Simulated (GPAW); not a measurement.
# Screening of a field by 1T-SnSTe monolayer

Wanted: the out-of-plane polarisability of 1T-SnSTe monolayer.

Method: GPAW, PAW setups; layer in a repeated cell with vacuum, relaxation of atoms and in-plane cell, in the first sound run; inputs show where later runs differ, in GPAW 26.7.0.

Most raw output is cut from this account.

### 1. Starting point

The cell holds 3 atoms: 1 Te, 1 Sn and 1 S. Its edges and angles: a = 3.742 Å, b = 3.742 Å, c = 18.430 Å, α = 90.0°, β = 90.0°, γ = 120.0°. Vacuum lies along c.

### 2. Relaxation

Forces are removed first; all later runs use this geometry.

Contents of run.py:

```python
import json
import numpy as np
from ase import Atoms
from ase.filters import FrechetCellFilter
from ase.optimize import BFGS
from gpaw import GPAW, PW

slab = Atoms(
    ['Te', 'Sn', 'S'],
    positions=[
        [1.87114, 1.08030, 8.00000],
        [0.00000, 0.00000, 9.53610],
        [-0.00000, 2.16060, 10.43052]],
    cell=[[3.74228, 0.0, 0.0], [-1.87114, 3.24091, 0.0], [0.0, 0.0, 18.4305]],
    pbc=[True, True, True])

slab.calc = GPAW(mode=PW(600), xc='PBE', kpts={'size': (9, 9, 1), 'gamma': True},
                 occupations={'name': 'fermi-dirac', 'width': 0.05}, nbands='200%',
                 convergence={'density': 1e-05}, maxiter=200,
                 symmetry={'tolerance': 1e-3}, txt='slab.txt')
result = {}
# The in-plane cell is free; stress needs a cell that repeats along all three vectors
path = []
opt = BFGS(FrechetCellFilter(slab, mask=[1, 1, 0, 0, 0, 1]), maxstep=0.2)
opt.attach(lambda: path.append((slab.get_potential_energy(), slab.positions.tolist(), slab.get_forces().tolist())))
result['relaxed'] = bool(opt.run(fmax=0.02, steps=45))
result['path'] = path
result['cell'] = slab.cell.tolist()
print('in-plane lattice', slab.cell.cellpar().round(4)[[0, 1, 5]])
energy = slab.get_potential_energy()
fermi = slab.calc.get_fermi_level()
v = slab.calc.get_electrostatic_potential().mean((0, 1)) - fermi
n = slab.calc.get_pseudo_density().mean((0, 1))
L = slab.cell[2, 2]
z = np.arange(len(v)) * L / len(v)
low, high = slab.positions[:, 2].min(), slab.positions[:, 2].max()
below, above = np.interp([low - 5.8, high + 5.8], z, v)
slopes = [np.interp(x, z, np.gradient(v, z)) for x in (low - 5.8, high + 5.8)]
eps = np.array([[slab.calc.get_eigenvalues(k, s) for k in range(len(slab.calc.get_ibz_k_points()))]
                for s in range(slab.calc.get_number_of_spins())]) - fermi
top, bottom = eps[eps < 0].max(), eps[eps > 0].min()
dipole = slab.get_dipole_moment()[2]
print(f'energy {energy:.4f} eV, Fermi level {fermi:.4f} eV, dipole {dipole:.5f} e A')
print(f'potential 5.8 A off the faces, from the Fermi level: lower {below:.4f} eV, upper {above:.4f} eV')
print(f'slope of the potential there: lower {slopes[0]:.5f}, upper {slopes[1]:.5f} eV/A')
print(f'nearest levels on the mesh: {top:.4f} and {bottom:.4f} eV')
print('magnetic moment', round(slab.get_magnetic_moment(), 3))
result.update(energy=energy, fermi=fermi, dipole=dipole, below=below, above=above, slopes=slopes, edges=[top, bottom],
              z=z.tolist(), v=v.tolist(), n=n.tolist(), positions=slab.positions.tolist(),
              forces=slab.get_forces(apply_constraint=False).tolist(), moments=slab.get_magnetic_moments().tolist())
json.dump(result, open('result.json', 'w'))
```

Started as:

```bash
$ OMP_NUM_THREADS=1 OPENBLAS_NUM_THREADS=1 python run.py
```

The job ended after 11 min (1 thread of Arm Neoverse V1, shared host; peak memory 0.47 GiB).

Numbers from this step:

```yaml
dipole_along_the_normal: -0.07194 e·Å
levels_nearest_the_fermi_level_on_the_mesh: -0.2228, 0.03959 eV from the Fermi level
```

The electrostatic potential energy of an electron (without an applied field's), less the Fermi level, planar mean by z:

```
z (Å)  electrostatic potential energy of an electron (without an applied field's), less the Fermi level, planar mean (eV)
  0.0                                                                                                                5.15
  0.5                                                                                                                5.12
  1.0                                                                                                                5.10
  1.5                                                                                                                5.07
  2.0                                                                                                                5.04
  2.5                                                                                                                5.02
  3.0                                                                                                                4.99
  3.5                                                                                                                4.96
  4.0                                                                                                                4.93
  4.5                                                                                                                4.90
  5.0                                                                                                                4.85
  5.5                                                                                                                4.70
  6.0                                                                                                                4.19
  6.5                                                                                                                2.22
  7.0                                                                                                               -4.67
  7.5                                                                                                               -15.8
  8.0                                                                                                               -9.61
  8.5                                                                                                               -2.72
  9.0                                                                                                               -7.45
  9.5                                                                                                               -14.5
 10.0                                                                                                               -7.46
 10.5                                                                                                               -6.84
 11.0                                                                                                               -10.9
 11.5                                                                                                               0.128
 12.0                                                                                                                4.29
 12.5                                                                                                                5.21
 13.0                                                                                                                5.39
 13.5                                                                                                                5.41
 14.0                                                                                                                5.39
 14.5                                                                                                                5.36
 15.0                                                                                                                5.34
 15.5                                                                                                                5.31
 16.0                                                                                                                5.28
 16.5                                                                                                                5.26
 17.0                                                                                                                5.23
 17.5                                                                                                                5.20
 18.0                                                                                                                5.18
```

Table of pseudo valence density, planar mean by z:

z (Å), pseudo valence density, planar mean (e/Å³) and a bar:
```
      4.0       0.00 
      4.5       0.00 
      5.0       0.00 
      5.5       0.01 
      6.0       0.03 #
      6.5       0.10 ###
      7.0       0.24 #######
      7.5       0.11 ###
      8.0       0.27 #######
      8.5       0.27 #######
      9.0       0.46 #############
      9.5       1.10 ##############################
     10.0       0.46 #############
     10.5       0.36 ##########
     11.0       0.28 ########
     11.5       0.21 ######
     12.0       0.06 ##
     12.5       0.01 
     13.0       0.00 
     13.5       0.00 
     14.0       0.00 
     14.5       0.00
```

The relaxation lowered the energy of the cell by 2.70 eV (energies extrapolated to zero smearing; the optimiser's log prints free energies). The largest force left on a free atom is 0.018 eV/Å.

### 3. The slab's potential

With the geometry fixed, the planar mean of the potential gives the vacuum level on each side.

This step: GPAW, PAW setups; slab in vacuum (GPAW 26.7.0).

The cell differs from the one that the last finished run ended in (c 18.430 → 19.316 Å).

Changes to run.py since step 2:

```diff
@@ -3,4 +3,2 @@
 from ase import Atoms
-from ase.filters import FrechetCellFilter
-from ase.optimize import BFGS
 from gpaw import GPAW, PW
@@ -10,21 +8,14 @@
     positions=[
-        [1.87114, 1.08030, 8.00000],
-        [0.00000, 0.00000, 9.53610],
-        [-0.00000, 2.16060, 10.43052]],
-    cell=[[3.74228, 0.0, 0.0], [-1.87114, 3.24091, 0.0], [0.0, 0.0, 18.4305]],
-    pbc=[True, True, True])
+        [1.94155, 1.12095, 8.00000],
+        [-0.00000, 0.00000, 9.89546],
+        [-0.00000, 2.24190, 11.31573]],
+    cell=[[3.8831, -0.0, 0.0], [-1.94155, 3.36287, 0.0], [0.0, 0.0, 19.3157]],
+    pbc=[True, True, False])
 
-slab.calc = GPAW(mode=PW(600), xc='PBE', kpts={'size': (9, 9, 1), 'gamma': True},
+slab.calc = GPAW(mode=PW(400), xc='PBE', kpts={'size': (9, 9, 1), 'gamma': True},
                  occupations={'name': 'fermi-dirac', 'width': 0.05}, nbands='200%',
                  convergence={'density': 1e-05}, maxiter=200,
+                 poissonsolver={'dipolelayer': 'xy'},
                  symmetry={'tolerance': 1e-3}, txt='slab.txt')
 result = {}
-# The in-plane cell is free; stress needs a cell that repeats along all three vectors
-path = []
-opt = BFGS(FrechetCellFilter(slab, mask=[1, 1, 0, 0, 0, 1]), maxstep=0.2)
-opt.attach(lambda: path.append((slab.get_potential_energy(), slab.positions.tolist(), slab.get_forces().tolist())))
-result['relaxed'] = bool(opt.run(fmax=0.02, steps=45))
-result['path'] = path
-result['cell'] = slab.cell.tolist()
-print('in-plane lattice', slab.cell.cellpar().round(4)[[0, 1, 5]])
 energy = slab.get_potential_energy()
```

Wall time 30 s (1 thread); peak memory 0.2 GiB.

This step gave:

| Quantity | Value |
| --- | --- |
| dipole along the normal | -0.05068 e·Å |
| levels nearest the Fermi level on the mesh | -0.2230, 0.03962 eV from the Fermi level |
| upper work function | 5.513 eV |
| lower work function | 4.815 eV |

Electrostatic potential energy of an electron (without an applied field's), less the Fermi level, planar mean against z:

```
z (Å)  electrostatic potential energy of an electron (without an applied field's), less the Fermi level, planar mean (eV)
  0.0                                                                                                                5.16
  0.5                                                                                                                4.82
  1.0                                                                                                                4.82
  1.5                                                                                                                4.82
  2.0                                                                                                                4.82
  2.5                                                                                                                4.82
  3.0                                                                                                                4.82
  3.5                                                                                                                4.81
  4.0                                                                                                                4.81
  4.5                                                                                                                4.81
  5.0                                                                                                                4.80
  5.5                                                                                                                4.77
  6.0                                                                                                                4.61
  6.5                                                                                                                3.99
  7.0                                                                                                                1.52
  7.5                                                                                                               -6.66
  8.0                                                                                                               -16.2
  8.5                                                                                                               -7.72
  9.0                                                                                                               -2.74
  9.5                                                                                                               -9.13
 10.0                                                                                                               -14.0
 10.5                                                                                                               -6.36
 11.0                                                                                                               -8.18
 11.5                                                                                                               -9.22
 12.0                                                                                                                1.29
 12.5                                                                                                                4.59
 13.0                                                                                                                5.32
 13.5                                                                                                                5.47
 14.0                                                                                                                5.50
 14.5                                                                                                                5.51
 15.0                                                                                                                5.51
 15.5                                                                                                                5.51
 16.0                                                                                                                5.51
 16.5                                                                                                                5.51
 17.0                                                                                                                5.51
 17.5                                                                                                                5.51
 18.0                                                                                                                5.51
 18.5                                                                                                                5.51
 19.0                                                                                                                5.45
```

The pseudo valence density, planar mean by z:

```
z (Å)  pseudo valence density, planar mean (e/Å³)
 0.00                                           0
 0.43                                           0
 1.07                                           0
 1.50                                           0
 2.15                                           0
 2.58                                           0
 3.00                                      1.6e-6
 3.65                                      1.2e-5
 4.08                                      4.0e-5
 4.72                                      2.4e-4
 5.15                                      8.0e-4
 5.58                                     0.00269
 6.22                                      0.0165
 6.65                                      0.0531
 7.30                                       0.218
 7.73                                       0.186
 8.16                                       0.138
 8.80                                       0.279
 9.23                                       0.310
 9.87                                        1.11
10.30                                       0.582
10.95                                       0.363
11.37                                       0.274
11.80                                       0.254
12.45                                      0.0564
12.88                                      0.0150
13.52                                     0.00203
13.95                                      5.4e-4
14.38                                      1.5e-4
15.02                                      2.2e-5
15.45                                      6.3e-6
16.10                                           0
16.53                                           0
16.95                                           0
17.60                                           0
18.03                                           0
18.67                                           0
19.10                                           0
```

The potential is flat to 1.3e-5 eV/Å where it is read, so the vacuum is wide enough.

(Continued in part 2 of 3.)

[Logs are printed without paths, hosts, clocks, repeated set-up lines and the standing remarks that a program may print on its own settings, such as how far it seeks lower states.]

[Hosts, paths, dates, database ids (printed as entryN), source tags and the programs' standing remarks are cut or masked in the printed files.]
